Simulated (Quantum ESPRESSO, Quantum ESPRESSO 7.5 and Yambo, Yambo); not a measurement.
**InS (GaSe-type monolayer): Bethe-Salpeter spectra with Yambo**

Wanted: excitons and ε₂ of InS (GaSe-type monolayer), with cost.

Calculated with Quantum ESPRESSO 7.5 and Yambo 5.3.0; PBE and many-body steps on it, plane waves.

## (1) Starting point

The cell holds 4 atoms: 2 In and 2 S. Cell: a = 3.925 Å, b = 3.925 Å, c = 19.000 Å, α = 90.0°, β = 90.0°, γ = 120.0°. Vacuum lies along c.

The structure was relaxed with PBE. The runs that relaxed it are not among those shown.

## (2) Empty states on the mesh, 6×6×1 mesh, 98 bands

This step: Quantum ESPRESSO 7.5; DFT, PBE, plane waves, norm-conserving pseudopotentials.

The sums over transitions need many empty states on a uniform mesh; this step solves for them.

pw.in reads:

```
&control
  calculation = 'nscf'
  prefix = 'x'
  outdir = 'o'
  pseudo_dir = 'pseudo'
/
&system
  ibrav = 0
  nat = 4
  ntyp = 2
  ecutwfc = 80.0
  nbnd = 98
  force_symmorphic = .true.
/
&electrons
  conv_thr = 1e-9
  electron_maxstep = 80
  diago_full_acc = .true.
  diago_thr_init = 5e-6
/
ATOMIC_SPECIES
  In 114.82 In.upf
  S 32.06 S.upf
CELL_PARAMETERS angstrom
  3.9248440890 0.0000000002 0.0000000000
  -1.9624220447 3.3990146869 0.0000000000
  0.0000000000 0.0000000000 19.0000000000
ATOMIC_POSITIONS crystal
  In 0.3333333333 0.6666666667 0.5743612223
  In 0.3333333333 0.6666666667 0.4256387777
  S 0.6666666667 0.3333333333 0.6362030403
  S 0.6666666667 0.3333333333 0.3637969597
K_POINTS automatic
  6 6 1 0 0 0
```

The run is started by

```
$ OMP_NUM_THREADS=1 mpirun -n 4 pw.x -nk 4 -in pw.in > pw.out
```

What it wrote:

```text
Program PWSCF v.7.5 starts

     This program is part of the open-source Quantum ESPRESSO suite
     for quantum simulation of materials; please cite
         "P. Giannozzi et al., J. Phys.:Condens. Matter 21 395502 (2009);
         "P. Giannozzi et al., J. Phys.:Condens. Matter 29 465901 (2017);
         "P. Giannozzi et al., J. Chem. Phys. 152 154105 (2020);
     in publications or presentations arising from this work. More details at

     Atomic positions and unit cell read from directory:
     o/x.save/

     Message from routine setup:
[...]
-115.3765-115.3752 -73.8624 -73.8622 -73.8609 -73.8606 -73.8391 -73.8190
[...]
21.0197  21.1758  21.5765  21.9319  22.3866  23.2646  23.3062  23.5510
    23.7677  23.8564  23.9039  24.1472  24.2643  24.3562  24.5934  24.8214
    25.0032  25.3967

          k = 0.0000-0.5774 0.0000 ( 20692 PWs)   bands (ev):

     [... further k-points ...]

     highest occupied, lowest unoccupied level (ev):    -0.7646    0.8802

     XML data file, pseudopotentials, collected wavefunctions

=------------------------------------------------------------------------------=
   JOB DONE.
=------------------------------------------------------------------------------=
```

The job ended after 51 s (4 MPI ranks of Arm Neoverse V1, shared host; peak memory 1.1 GiB).

Numbers from this step:

* gap: 1.645 eV
* k of the valence top: 0, 0.1667, 0
* k of the conduction bottom: 0, 0, 0
* least direct gap: 1.728 eV
* k points computed: 7
* lowest point of the top converged band, above the valence top: 24.99 eV

On this mesh the gap is 1.645 eV.

The density comes from a self-consistent run that is not shown.

## (3) Conversion and set-up

This step: Yambo 5.3.0; conversion and set-up on PBE, plane waves, norm-conserving pseudopotentials.

The states are converted to the many-body program's format and the q mesh is built.

The run is started by

```
$ (cd o/x.save; p2y > p2y.log; mv SAVE ../..); yambo > setup.log
```

What it wrote:

```text
 Yambo, version 5.3.0

 [02] CORE Variables Setup
 =========================

  [02.01] Unit cells
  ==================

  Cell kind             :  HCP
  Atoms in the cell     :  In  S
  number of In atoms    :  2
  number of S  atoms    :  2

  List of atomic masses
  Mass of In    :  114.8200
  Mass of S     :  32.06000

  List of atomic coordinates    : [cc]
  In1       : -0.62281E-09   4.2821       20.622      order 1
  In2       : -0.62281E-09   4.2821       15.282      order 2
  S1       :   3.70844   2.14107  22.84274  order 3
[...]
BZ  Q-points                                      :   36

 K/Q-points units:
 rlu = crystal or reduced units; cc = cartesian coordinates; iku = interal k-units

 Q [1]          [rlu]:  0.000000  0.000000  0.000000
 Q [2]          [rlu]:  0.11632E-16  0.16667       0.0000
 Q [3]          [rlu]:  0.23265E-16  0.33333       0.0000
 Q [4]          [rlu]: -0.34897E-16 -0.50000       0.0000
 Q [5]          [rlu]:  0.166667  0.166667  0.000000
 Q [6]          [rlu]:  0.166667  0.333333  0.000000
 Q [7]          [rlu]:  0.333333  0.333333  0.000000

  [03.01] X indexes
  =================

   [03.01.01] Sigma indexes
   ========================

 [06] Game Over & Game summary
```

## (4) Screening and self-energy, 6×6×1 mesh, 98 bands, screening to 88.4 eV

G0W0 replaces the xc potential by the self-energy, built once from these orbitals. Only a window of levels is corrected, while the sums run over the empty bands that the input names.

This step: G0W0 on PBE, plane waves, norm-conserving pseudopotentials.

gw1.in reads:

```
HF_and_locXC
gw0
dyson
ppa
em1d
rim_cut
rim_w
RandQpts= 3000000
RandGvec= 100 RL
CUTGeo= "slab z"
RandGvecW= 9 RL
EXXRLvcs= 80 Ry
VXCRLvcs= 320 Ry
Chimod= "HARTREE"
% BndsRnXp
 1 | 98 |
%
NGsBlkXp= 6.5 Ry
% LongDrXp
 1 | 1 | 0 |
%
% GbndRnge
 1 | 98 |
%
DysSolver= "n"
ExtendOut
PPAPntXp= 27.21138 eV
% QPkrange
 2 | 2 | 26 | 29 |
 1 | 1 | 26 | 29 |
%
```

The run is started by

```
$ OMP_NUM_THREADS=2 mpirun -n 2 yambo -F gw1.in -J gw1 -C gw1 > gw1.log
```

What it wrote:

```text
 Yambo, version 5.3.0

 [02] CORE Variables Setup
 =========================

  [... cell, symmetries and grids as in the set-up ...]

  [02.05] Energies & Occupations
  ==============================

  [X] === General ===
  [X] Electronic Temperature                        :  0.000000  0.000000 [eV K]
  [X] Bosonic    Temperature                        :  0.000000  0.000000 [eV K]
  [X] Finite Temperature mode                       : no
  [X] El. density                                   :  0.21304E+24 [cm-3]
[...]
Sc bands terminator                              : no
  Sx RL components                                 :  20671

  QP @ state[ 1 ] K range                          :  1  2
  QP @ state[ 1 ] b range                          :  26  29
  GF energies kind                                 : Perdew, Burke & Ernzerhof(X)+Perdew, Burke & Ernzerhof(C)
  GF WF`s kind                                     : Perdew, Burke & Ernzerhof(X)+Perdew, Burke & Ernzerhof(C)
  Xs energies kind                                 : Perdew, Burke & Ernzerhof(X)+Perdew, Burke & Ernzerhof(C)
  Xs WF`s kind                                     : Perdew, Burke & Ernzerhof(X)+Perdew, Burke & Ernzerhof(C)

 [14] Game Over & Game summary
```

Numbers from this step:

| Item | Value |
| --- | --- |
| G0W0 gap on the points computed | 3.251 eV |
| starting gap on the mesh | 1.645 eV |
| k of the valence top | 0, 0.1667, 0 |
| k of the conduction bottom | 0, 0, 0 |
| least direct G0W0 gap on the computed points | 3.356 eV |

The gap on the mesh goes from 1.64 eV to 3.25 eV, a correction of +1.61 eV.

The gap opens by 1.606 eV; the next steps shift the empty bands rigidly by 1.628 eV, the correction at the start's least direct gap.

## (5) Excitons

Light makes an electron and a hole together. The Bethe-Salpeter equation adds their screened attraction and their exchange, in a window of bands around the gap.

This step: Bethe-Salpeter equation on PBE with a scissors shift, plane waves, norm-conserving pseudopotentials.

bse2.in reads:

```
optics
bss
bse
em1s
dipoles
rim_cut
rim_w
RandQpts= 3000000
RandGvec= 100 RL
CUTGeo= "slab z"
RandGvecW= 9 RL
Chimod= "HARTREE"
BSKmod= "SEX"
BSEmod= "resonant"
BSSmod= "d"
BSENGexx= 30 Ry
BSENGBlk= 4 Ry
% BSEQptR
 1 | 1 |
%
% BSEBands
 23 | 29 |
%
% BEnRange
 0 | 6 | eV
%
% BDmRange
 0.05 | 0.05 | eV
%
BEnSteps= 121
% BLongDir
 1 | 0 | 0 |
%
% BndsRnXs
 1 | 57 |
%
NGsBlkXs= 4 Ry
% LongDrXs
 1 | 1 | 0 |
%
% KfnQP_E
 1.628 | 1.0 | 1.0 |
%
WRbsWF
FFTGvecs= 36 Ry
```

The run is started by

```
$ OMP_NUM_THREADS=2 mpirun -n 2 yambo -F bse2.in -J bse2 -C bse2 > bse2.log
```

What it wrote:

```text
 Yambo, version 5.3.0

 [02] CORE Variables Setup
 =========================

  [... cell, symmetries and grids as in the set-up ...]

  [02.05] Energies & Occupations
  ==============================

  [X] === General ===
  [X] Electronic Temperature                        :  0.000000  0.000000 [eV K]
  [X] Bosonic    Temperature                        :  0.000000  0.000000 [eV K]
  [X] Finite Temperature mode                       : no
  [X] El. density                                   :  0.21304E+24 [cm-3]
  [X] Fermi Level                                   : -0.764624 [eV]

  [X] === Gaps and Widths ===
  [X] Conduction Band Min                           :  1.644869 [eV]
  [X] Valence Band Max                              :  0.000000 [eV]
  [X] Filled Bands                                  :  27
  [X] Empty Bands                                   :   28   98
  [X] Direct Gap                                    :  1.727941 [eV]
  [X] Direct Gap localized at k                     :  1
  [X] Indirect Gap                                  :  1.644869 [eV]
  [X] Indirect Gap between kpts                     :  2  1
  [X] Last valence band width                       :  0.898428 [eV]
  [X] 1st conduction band width                     :  1.449672 [eV]

 [03] Transferred momenta grid and indexing
 ==========================================

 [BZ sampling] Q-grid is User defined and/or read from the database

 IBZ Q-points                                      :   7
 BZ  Q-points                                      :   36

 K/Q-points units:
 rlu = crystal or reduced units; cc = cartesian coordinates; iku = interal k-units

 Q [1]          [rlu]:  0.000000  0.000000  0.000000
 Q [2]          [rlu]:  0.11632E-16  0.16667       0.0000
 Q [3]          [rlu]:  0.23265E-16  0.33333       0.0000
 Q [4]          [rlu]: -0.34897E-16 -0.50000       0.0000
 Q [5]          [rlu]:  0.166667  0.166667  0.000000
 Q [6]          [rlu]:  0.166667  0.333333  0.000000
 Q [7]          [rlu]:  0.333333  0.333333  0.000000

  [03.01] X + BSE indexes
  =======================

   [03.01.01] Sigma indexes
   ========================

 [04] Coloumb potential Random Integration (RIM)
 ===============================================

 Performing RIM of v_slab

  [04.01] RIM initialization
  ==========================

  * Diagonal components only detected *

  8 x (sBL volume)        :  0.032226 [a.u.]
  sBZ random points       :  3000000
  Points outside the sBZ  :  24001124
  RL volume               :  0.145015 [a.u.]
  Integrated volume       :  0.145009 [a.u.]

  [04.02] RIM integrals
  =====================

  Gamma point sphere radius             :  0.038281 [a.u.]
  Points outside the sphere             :  2398760
  [Int_sBZ(q=0) 1/q^2]*(Vol_sBZ)^(-1/3) =:  7.602313
                                 should be <:  7.795600

  Summary of Coulomb integrals for non-metallic bands |Q|[au] RIM/Bare

  Q [1] 0.100000E-4 0.975206 * Q [2] 0.163033 1.057340
  Q [5] 0.282382 1.038746 * Q [3] 0.326067 1.031641
  Q [6] 0.431346 1.019502 * Q [4] 0.489100 1.015554
  Q [7] 0.564764 1.011496
  Non-periodic chartesian directions : none
  Optical renormalization            :  35.90480 [au]
  Polarizability dimension           : length

 [05] Coloumb potential CutOffslab
 =================================

 Cut directionsZ
 Slab Cutoff:Z
 Symmetry test passed : yes

 [06] External/Internal QP corrections
 =====================================

 [QP_apply] Action to be applied: USER defined scissor

  [06.01]  QP corrections report
  ==============================

  [K+QP] === General ===
  [K+QP] Electronic Temperature                     :  0.000000  0.000000 [eV K]
  [K+QP] Bosonic    Temperature                     :  0.000000  0.000000 [eV K]
  [K+QP] Finite Temperature mode                    : no
  [K+QP] El. density                                :  0.21304E+24 [cm-3]
  [K+QP] Fermi Level                                :  0.000000 [eV]

  [K+QP] === Gaps and Widths ===
[...]
[WARNING] [r,Vnl^pseudo] included in position and velocity dipoles.

  [WARNING] In case H contains other non local terms, these are neglected

 [08] Static Dielectric Matrix
 =============================

 [WR./bse2//ndb.em1s]------------------------------------------------------------
  Brillouin Zone Q/K grids (IBZ/BZ)                :    7   36    7   36
  RL vectors                                       :   6207 [WF]
  Coulomb cutoff potential                         : slab z
  Electronic Temperature                           :  0.000000 [K]
  Bosonic    Temperature                           :  0.000000 [K]
  Static diel. fun.  energies                      : Perdew, Burke & Ernzerhof(X)+Perdew, Burke & Ernzerhof(C)
  wavefunctions                                    : Perdew, Burke & Ernzerhof(X)+Perdew, Burke & Ernzerhof(C)
  Global Gauge                                     : length
  X matrix size                                    :  257
  X band range                                     :    1   57
  X e/h energy range                               : -1.000000 -1.000000 [eV]
  X Time ordering                                  : T
  X Hxc Kernel                                     : HARTREE
  X Drude frequency                                :  0.000000  0.000000
  X poles                                          :  100.0000 [o/o]
  RL vectors in the sum                            :   6207
  [r,Vnl] included                                 : yes
  Field direction                                  :  0.707107E-5  0.707107E-5   0.00000
  BZ energy Double Grid                            : no
  BZ energy DbGd points                            : 0
  BZ Q point size factor                           : -1.000000
  X Optical Averaged directions                    : none

 [09] Bethe Salpeter Equation driver
 ===================================

 [WARNING] Coulomb cutoff at q=0. Default/Suggested Lkind= bar

  [09.01] Bethe Salpeter Equation @q1
  ===================================

   [09.01.01] Transition pre-analysis @q1
   ======================================

   [09.01.02] Transition Groups build-up @q1
   =========================================

   [BSK] Transition groups (total):  14
   [BSK] Size (resonant):   360
   [BSK]         (total):   360
   [BSK] N. of matrices :  1

   [09.01.03] Loading Dipoles @q1
   ==============================

   [09.01.04] Independent Particles properties @q1
   ===============================================

   Optical renormalization       :  35.90480 [a.u.]
   Polarizability dimension      : length

   ==========================================================

   [BSE] Exchange components :   4791
   [BSE] Correlation components :   257   765

    [09.01.05.01] RIM-W interpolation
    =================================

    [WARNING] RIM-W works only for 2D semiconductors with slab cutoff
    Found compatible q grid: 2D
    q_min[ 1 ]:  0.16667      0.66696E-12   0.0000     [rlu]
     0.166667  0.083333  0.000000 [iku]
    q_min[ 2 ]:  0.11632E-16  0.16667       0.0000     [rlu]
    -0.98068E-11  0.16667       0.0000     [iku]
    G-vectors :   9
    G-vectors loaded:   63
    Number of interpolated frequencies:  1

    Evaluating coefficients q = 0

    [09.01.05.02] RIM-W integrals
    =============================

    8 x (sBL volume)        :  0.032226 [a.u.]
    sBZ random points       :  3000000
    Points outside the sBZ  :  24001124
    RL volume               :  0.145015 [a.u.]
    Integrated volume       :  0.145009 [a.u.]

    [09.01.05.03] RIM integrals
    ===========================

    Comparison between head Wc = W - v averages: < Wc > [au] RIM-W/RIM

     < -Wc [Q = 1] > 0.256694E-1 0.264040E-4 * < -Wc [Q = 2] > 0.004143 0.003976
     < -Wc [Q = 3] > 0.763913E-3 0.750360E-3 * < -Wc [Q = 4] > 0.263392E-3 0.260733E-3
     < -Wc [Q = 5] > 0.001105 0.001083 * < -Wc [Q = 6] > 0.374416E-3 0.371127E-3
     < -Wc [Q = 7] > 0.180928E-3 0.180198E-3

    Comparison between head Wc = W - v averages: < Wc > [au] RIM-W/RIM

     < -Wc [G = 1,G`=0] > 0.256694E-1 0.264040E-4 * < -Wc [G = 2,G`=0] >-0.001916 0.000000
     < -Wc [G = 3,G`=0] >-0.001916 0.000000 * < -Wc [G = 4,G`=0] >-0.510731E-4  0.00000
     < -Wc [G = 5,G`=0] >-0.510731E-4  0.00000 * < -Wc [G = 6,G`=0] > 0.185036E-3         NaN
     < -Wc [G = 7,G`=0] > 0.185036E-3  0.00000 * < -Wc [G = 8,G`=0] >-0.246214E-4  0.00000
     < -Wc [G = 9,G`=0] >-0.246214E-4  0.00000

    [09.01.05.04] Screened interaction header I/O
    =============================================

    [09.01.05.05] Main kernel loop
    ==============================

    [09.01.05.06] Wave-Function Phases
    ==================================

    [BSE] WF phases found       :  75.85034 [o/o]

   [09.01.06] BSE solver(s) @q1
   ============================

   [09.01.07] Diago Solver @q1
   ===========================

 [12] Game Over & Game summary
```

Numbers from this step:

- transitions in the window: 360
- direct gap of the transition levels: 3.356 eV
- lowest state: 2.478 eV
- first strong exciton (over a fiftieth of the strongest listed): 3.081 eV
- binding of the lowest state below the direct gap: 0.8782 eV

The lowest state lies at 2.478 eV, 0.878 eV under the direct gap.

Lines within 3 meV are set at the lowest of them, and the highest group, which the list may cut short, is left out. Exciton lines, with heights relative to the strongest:

```tsv
position (eV)	lines merged	strength, relative
2.478	1	0.0
3.081	1	94
3.095	1	32
3.099	1	0.0
3.102	1	0.0
3.162	1	0.0
3.170	1	0.0
3.235	2	0.0
3.266	1	0.0
3.276	1	0.0
3.545	2	100
3.624	1	0.0
3.650	2	22
3.682	1	0.0
3.695	2	0.0
3.734	2	0.0
3.788	1	0.0
3.838	1	0.0
```

Sheet polarisability (bohr); field along x; broadening 0.05 eV; transition window only. Limits: finite bands, cutoff and mesh; no spin-orbit coupling; exciton not shown settled in the k mesh. The Im polarisability of the sheet by photon energy; read off at these points:

```tsv
photon energy (eV)	BSE	no electron-hole interaction
0.00	0.0295	0.0165
0.15	0.0318	0.0175
0.30	0.0345	0.0185
0.50	0.0386	0.0200
0.65	0.0422	0.0213
0.80	0.0464	0.0228
0.95	0.0513	0.0244
1.15	0.0592	0.0268
1.30	0.0665	0.0288
1.45	0.0754	0.0311
1.60	0.0864	0.0338
1.80	0.106	0.0379
1.95	0.126	0.0415
2.10	0.153	0.0457
2.25	0.192	0.0507
2.45	0.282	0.0590
2.60	0.416	0.0667
2.75	0.726	0.0764
2.90	1.89	0.0889
3.10	21.7	0.112
3.25	2.82	0.139
3.40	3.07	0.180
3.55	20.0	0.253
3.75	3.35	0.524
3.90	4.74	1.56
4.05	23.5	14.3
4.10	34.2	7.65
4.20	14.1	1.80
4.40	6.00	1.14
4.55	17.6	5.39
4.70	30.8	2.48
4.75	43.1	2.04
4.85	17.2	2.44
5.05	6.71	11.2
5.20	6.74	16.8
5.35	3.48	6.34
5.50	10.3	6.74
5.55	14.1	9.85
5.70	2.71	6.86
5.85	1.42	34.1
6.00	6.57	10.8
```

## (6) What came out

```yaml
excitons: lowest state 2.478 eV (not settled in the k mesh)
```

On the 6×6×1 mesh the lowest exciton lies at 2.478 eV, 0.878 eV below the direct gap. That state is dark or weak; the first strong one lies at 3.081 eV. Bindings below are those of the lowest state. A rigid shift treats all transitions alike. In the G0W0 table the openings from the upper filled bands to the empty bands at the same k run from +1.51 to +1.75 eV (median +1.64), where the shift is +1.63 eV, so peaks stand off by such differences. Lines within a few meV of each other can be one level split by numerical noise, or distinct levels. Screening is static and electronic alone, and only transitions inside the band window count. The many-body steps are scalar-relativistic: spin-orbit coupling is not in them.

[Paths, hosts, dates, memory and timing lines, banners, echoed tables and standing remarks are left out of the program output.]

[Logs are printed without paths, hosts, clocks, repeated set-up lines and the standing remarks that a program may print on its own settings, such as how far it seeks lower states.]

[Runs of the session that timed out or met a known fault of the program may be left out.]

[Hosts, paths, dates, database ids (printed as entryN), source tags and the programs' standing remarks are cut or masked in the printed files.]
